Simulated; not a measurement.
# Spin valve Rh(100) / 2 Fe(100) / 4 Rh(100) / 2 Fe(100) / Rh(100) and its spacer series, part 3 of 3

Aim: conductance with parallel and antiparallel films against the spacer's thickness, first Rh(100) / 2 Fe(100) / 4 Rh(100) / 2 Fe(100) / Rh(100).

unnamed code; plane-wave DFT, PBE, PAW files, collinear spin; ballistic transport by layer matching (Landauer), zero bias; PAW set soft_1.

So far, junction conductance per cell (G₀): step 2 (parallel, 4-layer spacer) 0.634; step 3 (other starting moments, alignment antiparallel) 0.395; step 6 (18 atoms, spacer layers 5) 0.652; step 7 (18 atoms, spacer layers 5, alignment antiparallel) 0.436.

In doubt: warnings of the run leave room for a lower electronic state (step 2), so energies may not be the lowest and differences between runs may mislead.

## 10. Parallel, 6-layer spacer, spacer layers 6

The spacer grows to 6 layers, parallel moments first.

This step: plane-wave DFT, PBE, PAW files, collinear spin; ballistic transport by layer matching (Landauer), zero bias; PAW set soft_1.

System of this step: Rh(100) / 2 Fe(100) / 6 Rh(100) / 2 Fe(100) / Rh(100). The cell holds 18 atoms: 14 Rh and 4 Fe. Cell: a = 2.689 Å, b = 2.689 Å, c = 33.136 Å, α = 90.0°, β = 90.0°, γ = 90.0°. It derives from Rh and Fe. Regions: lead, 8 atoms (8 Rh); films, 10 atoms (4 Fe and 6 Rh). The structure is stacked along c, and the current runs across the ab planes.

File input.yaml:

```yaml
crystal:
  lattice:
    - [2.6891977995, 0.0, 0.0]
    - [0.0, 2.6891977995, 0.0]
    - [0.0, 0.0, 33.1355887881]
  atoms:
    - { symbol: Rh, position: [0.0, 0.0, 0.0286934693] }
    - { symbol: Rh, position: [0.5, 0.5, 0.0860804079] }
    - { symbol: Rh, position: [0.0, 0.0, 0.1434673466] }
    - { symbol: Rh, position: [0.5, 0.5, 0.2008542852] }
    - { symbol: Fe, position: [0.0, 0.0, 0.2541206119], spin: 3.0 }
    - { symbol: Fe, position: [0.5, 0.5, 0.3032663267], spin: 3.0 }
    - { symbol: Rh, position: [0.0, 0.0, 0.3565326534] }
    - { symbol: Rh, position: [0.5, 0.5, 0.4139195921] }
    - { symbol: Rh, position: [0.0, 0.0, 0.4713065307] }
    - { symbol: Rh, position: [0.5, 0.5, 0.5286934693] }
    - { symbol: Rh, position: [0.0, 0.0, 0.5860804079] }
    - { symbol: Rh, position: [0.5, 0.5, 0.6434673466] }
    - { symbol: Fe, position: [0.0, 0.0, 0.6967336733], spin: 3.0 }
    - { symbol: Fe, position: [0.5, 0.5, 0.7458793881], spin: 3.0 }
    - { symbol: Rh, position: [0.0, 0.0, 0.7991457148] }
    - { symbol: Rh, position: [0.5, 0.5, 0.8565326534] }
    - { symbol: Rh, position: [0.0, 0.0, 0.9139195921] }
    - { symbol: Rh, position: [0.5, 0.5, 0.9713065307] }
magnetization:
  spin_polarized: true
kpoints:
  mp_grid: { grid: [15, 15, 1] }
hamiltonian:
  xc: pbe
  pseudopotentials: { kind: paw, paw: { folder: soft_1 } }
scf:
  occupations: { method: fermi_dirac, width: 0.05 }
output:
  transmission:
    leads: [[0, 1]]
    kmesh: [24, 24]
    e_range: [-0.27, 0.27]
    de: 0.036
  write_potential: true
  write_density: true
  volumetric_format: npy
```

Run with:

```
> dft run input.yaml --threads 8 --pin off --max-ram 15360MiB --backend cpu --events-out ev --progress --plain --runs-dir out
```

Numbers of over 12 decimals in the logs are rounded to 6 here.

What it wrote:

```text
[...]
Crystal: 18 atoms, lattice volume = 239.629 Å³
Basis set: ecut = 420 eV, 4779 PW (Γ)
Bands: 189, of which v1, the nominal top of the filled ones, is band 151 counted from 1 (150 counted from 0)
Symmetry: 16 space group operations
[...]
k-points: 36 of 225
[...]
Starting moments: Σ|m| = 12 μB on 4 of 18 sites
[...]
points     : 91, standing for a mesh of 24 x 24
[...]
filled         : 8.6 meV over the level at which it is neutral
    channels       : 2.152778e0 up, 2.166667e0 down
[...]
slowest decay  : 0.0141 /Å at (0.4167, 0.2917)
  junction   : crystal 0 to crystal 0, 0.70 to 31.93 Å
    transmission   : 7.402472e-1 up, 3.849309e-1 down
[...]
resistance     : 1.1105e-3 Ω µm² beyond half of each lead's own
[key lines of the parts left out:]
SCF converged after 24 iterations
Magnetization: 10.5637 μB (156.2818 up, 145.7182 down)
Free energy (F): -107562.863666 eV
Fermi energy:    21.525362 eV
```

Wall time 3.4 min (8 threads of Intel Xeon at 2.70GHz, shared host); peak memory 3.4 GiB; 20 min of CPU time.

This step gave:

```
free energy                                                                : -107562.8637 eV
energy at zero smearing                                                    : -107562.7688 eV
Fermi energy                                                               : 21.53 eV
magnetization                                                              : 10.56 μB
absolute magnetization                                                     : 12.32 μB
step of the lead's potential                                               : 10.7 meV
estimated errors of the lead's conductance                                 : 0, 6.3, 0.1 % (band edges, k-mesh, distance from neutral)
lead conductance per cell                                                  : 2.167 G₀
conductance of the junction                                                : 6.29e14 S/m²
junction conductance per cell                                              : 0.5870 G₀
estimated errors of the junction's conductance                             : 0.1, 0.8, 8, 2761, 0.1 % (energy step, band edges, k-mesh, leads' steps, distance from neutral)
area resistance that the stack adds (contact term taken off, spin by spin) : 1.111 fΩ m²
```

Per spin. Table of transmission, zone mean by energy, zero at the Fermi level:

| energy (eV) | T up | T down |
| --- | --- | --- |
| -0.270 | 0.887 | 0.469 |
| -0.234 | 0.845 | 0.454 |
| -0.198 | 0.828 | 0.442 |
| -0.162 | 0.788 | 0.436 |
| -0.126 | 0.792 | 0.419 |
| -0.090 | 0.754 | 0.424 |
| -0.054 | 0.783 | 0.455 |
| -0.018 | 0.774 | 0.395 |
| 0.018 | 0.740 | 0.385 |
| 0.054 | 0.723 | 0.439 |
| 0.090 | 0.777 | 0.428 |
| 0.126 | 0.777 | 0.471 |
| 0.162 | 0.763 | 0.464 |
| 0.198 | 0.859 | 0.534 |
| 0.234 | 0.838 | 0.562 |
| 0.270 | 0.768 | 0.607 |

The conductance of the junction is 6.3e14 S/m², 35 % over the 4.7e14 S/m² of the last finished run. The estimate from the leads' steps, 2761 %, is larger still.

## 11. Antiparallel, 6-layer spacer, spacer layers 6, alignment antiparallel

The second film's moments are reversed.

Edit input.yaml of step 10 so:

```diff
@@ -18,4 +18,4 @@
     - { symbol: Rh, position: [0.5, 0.5, 0.6434673466] }
-    - { symbol: Fe, position: [0.0, 0.0, 0.6967336733], spin: 3.0 }
-    - { symbol: Fe, position: [0.5, 0.5, 0.7458793881], spin: 3.0 }
+    - { symbol: Fe, position: [0.0, 0.0, 0.6967336733], spin: -3.0 }
+    - { symbol: Fe, position: [0.5, 0.5, 0.7458793881], spin: -3.0 }
     - { symbol: Rh, position: [0.0, 0.0, 0.7991457148] }
```

What it wrote:

```text
[...]
Crystal: 18 atoms, lattice volume = 239.629 Å³
Basis set: ecut = 420 eV, 4779 PW (Γ)
Bands: 189, of which v1, the nominal top of the filled ones, is band 151 counted from 1 (150 counted from 0)
Symmetry: 8 space group operations
[...]
k-points: 36 of 225
[...]
Starting moments: Σ|m| = 12 μB on 4 of 18 sites
[...]
points     : 91, standing for a mesh of 24 x 24
[...]
filled         : 5.6 meV over the level at which it is neutral
    channels       : 2.166667e0 up, 2.152778e0 down
[...]
slowest decay  : 0.0154 /Å at (0.4167, 0.2917)
  junction   : crystal 0 to crystal 0, 0.70 to 31.93 Å
    transmission   : 4.244143e-1 up, 4.246535e-1 down
[...]
resistance     : 1.7386e-3 Ω µm² beyond half of each lead's own
[key lines of the parts left out:]
SCF converged after 24 iterations
Magnetization: -0.0000 μB (151.0000 up, 151.0000 down)
Free energy (F): -107562.859078 eV
Fermi energy:    21.521860 eV
```

Elapsed: 4.8 min, on 8 threads; peak memory 3.5 GiB.

Numbers from this step:

```
free energy                                                                : -107562.8591 eV
energy at zero smearing                                                    : -107562.7643 eV
Fermi energy                                                               : 21.52 eV
absolute magnetization                                                     : 12.38 μB
step of the lead's potential                                               : 11.5 meV
conductance of the junction                                                : 4.61e14 S/m²
junction conductance per cell                                              : 0.4303 G₀
estimated errors of the junction's conductance                             : 1.6, 0.9, 13.5, 15.8, 0 % (energy step, band edges, k-mesh, leads' steps, distance from neutral)
area resistance that the stack adds (contact term taken off, spin by spin) : 1.739 fΩ m²
```

Per spin. Table of transmission, zone mean by energy, zero at the Fermi level:

| energy (eV) | T up | T down |
| --- | --- | --- |
| -0.270 | 0.498 | 0.500 |
| -0.234 | 0.519 | 0.519 |
| -0.198 | 0.500 | 0.499 |
| -0.162 | 0.457 | 0.463 |
| -0.126 | 0.468 | 0.468 |
| -0.090 | 0.441 | 0.440 |
| -0.054 | 0.435 | 0.435 |
| -0.018 | 0.417 | 0.416 |
| 0.018 | 0.424 | 0.425 |
| 0.054 | 0.430 | 0.431 |
| 0.090 | 0.468 | 0.464 |
| 0.126 | 0.472 | 0.469 |
| 0.162 | 0.492 | 0.498 |
| 0.198 | 0.458 | 0.455 |
| 0.234 | 0.456 | 0.457 |
| 0.270 | 0.452 | 0.453 |

The conductance of the junction is 4.6e14 S/m², 27 % under the 6.3e14 S/m² of the last finished run.

## 12. All levels side by side

Times are for 8 threads of Intel Xeon at 2.70GHz, shared host. The series side by side:

| no. | spacer layers | alignment | conductance of the junction (S/m²) | magnetization (μB) | time | memory (GiB) |
| --- | --- | --- | --- | --- | --- | --- |
| 1 | 4 | parallel | 6.79e14 | 10.84 | 3.3 min | 2.7 |
| 2 | 4 | antiparallel | 4.24e14 | 4.67e-8 | 3.7 min | 2.9 |
| 3 | 5 | parallel | 6.98e14 | 10.54 | 4 min | 3.4 |
| 4 | 5 | antiparallel | 4.67e14 | -1.30e-6 | 4.4 min | 3.5 |
| 5 | 6 | parallel | 6.29e14 | 10.56 | 3.4 min | 3.4 |
| 6 | 6 | antiparallel | 4.61e14 | -5.41e-7 | 4.8 min | 3.5 |

## 13. Magnetoresistance, 6-layer spacer

This step: plane-wave DFT, PBE, PAW files, collinear spin; ballistic transport by layer matching (Landauer), zero bias; (parallel - antiparallel) / antiparallel conductance; PAW set soft_1.

This step gave:

* parallel: 6.29e14
* antiparallel: 4.61e14
* magnetoresistance: 36.42 %

Parallel films pass 0.629 and antiparallel ones 0.461×10¹⁵ S/m², a magnetoresistance of 36 %: one spin passes both films easily only when they are parallel.

## 14. Coupling energy, 6-layer spacer

This step: plane-wave DFT, PBE, PAW files, collinear spin; ballistic transport by layer matching (Landauer), zero bias; (E parallel - E antiparallel) / 2A, printed in mJ/m^2; PAW set soft_1.

This step gave:

| Item | Value |
| --- | --- |
| E parallel less E antiparallel | -0.004533 eV |
| coupling of the two films | -5.021 mJ/m² |

The parallel state lies lower, by 4.5 meV per cell.

## 15. Magnetoresistance against the spacer

This step: plane-wave DFT, PBE, PAW files, collinear spin; ballistic transport by layer matching (Landauer), zero bias; against the spacer's thickness; PAW set soft_1.

Table of magnetoresistance by spacer:

| spacer (layers) | magnetoresistance (%) |
| --- | --- |
| 4.000 | 60.3 |
| 5.000 | 49.5 |
| 6.000 | 36.4 |

## 16. Coupling against the spacer

The coupling of the two films by spacer:

| spacer (layers) | coupling of the two films (mJ/m²) |
| --- | --- |
| 4.000 | 39.5 |
| 5.000 | 4.27 |
| 6.000 | -5.02 |

## 17. Outcome

```json
{"magnetoresistance, 4 spacer layers": "60.3 %", "magnetoresistance, 5 spacer layers": "49.5 %", "magnetoresistance, 6 spacer layers": "36.4 %", "E parallel less E antiparallel, 4 spacer layers": "35.7 meV", "E parallel less E antiparallel, 5 spacer layers": "3.85 meV", "E parallel less E antiparallel, 6 spacer layers": "-4.53 meV"}
```

**Reading.** The ballistic magnetoresistance lies between 36 and 60 % over these spacers. The energy difference changes sign 1 time along the series. Oscillations are known from such multilayers, but so few spacers, one k-point along the stack and the coupling across the lead don't show one. The cell repeats, so the films also couple across the lead, and with one k-point along the stack and this mesh differences under about 1 meV aren't converged. Interfaces are ideal and not relaxed. One magnetic start was tried for each arrangement, and the two spins conduct in parallel without mixing. The program's error estimates for the conductances, leads' steps apart, run from 6 to 14 %. The program's estimate of the error from the leads' steps alone runs to 2761 %, although the steps are small; only longer leads would test it. Fe(100) is compressed by 6.2 % in plane to fit Rh(100), at its own atomic volume.

[Logs are printed without paths, hosts, clocks, repeated set-up lines and the standing remarks that a program may print on its own settings, such as how far it seeks lower states.]

[Hosts, paths, dates, database ids (printed as entryN), source tags and the programs' standing remarks are cut or masked in the printed files.]
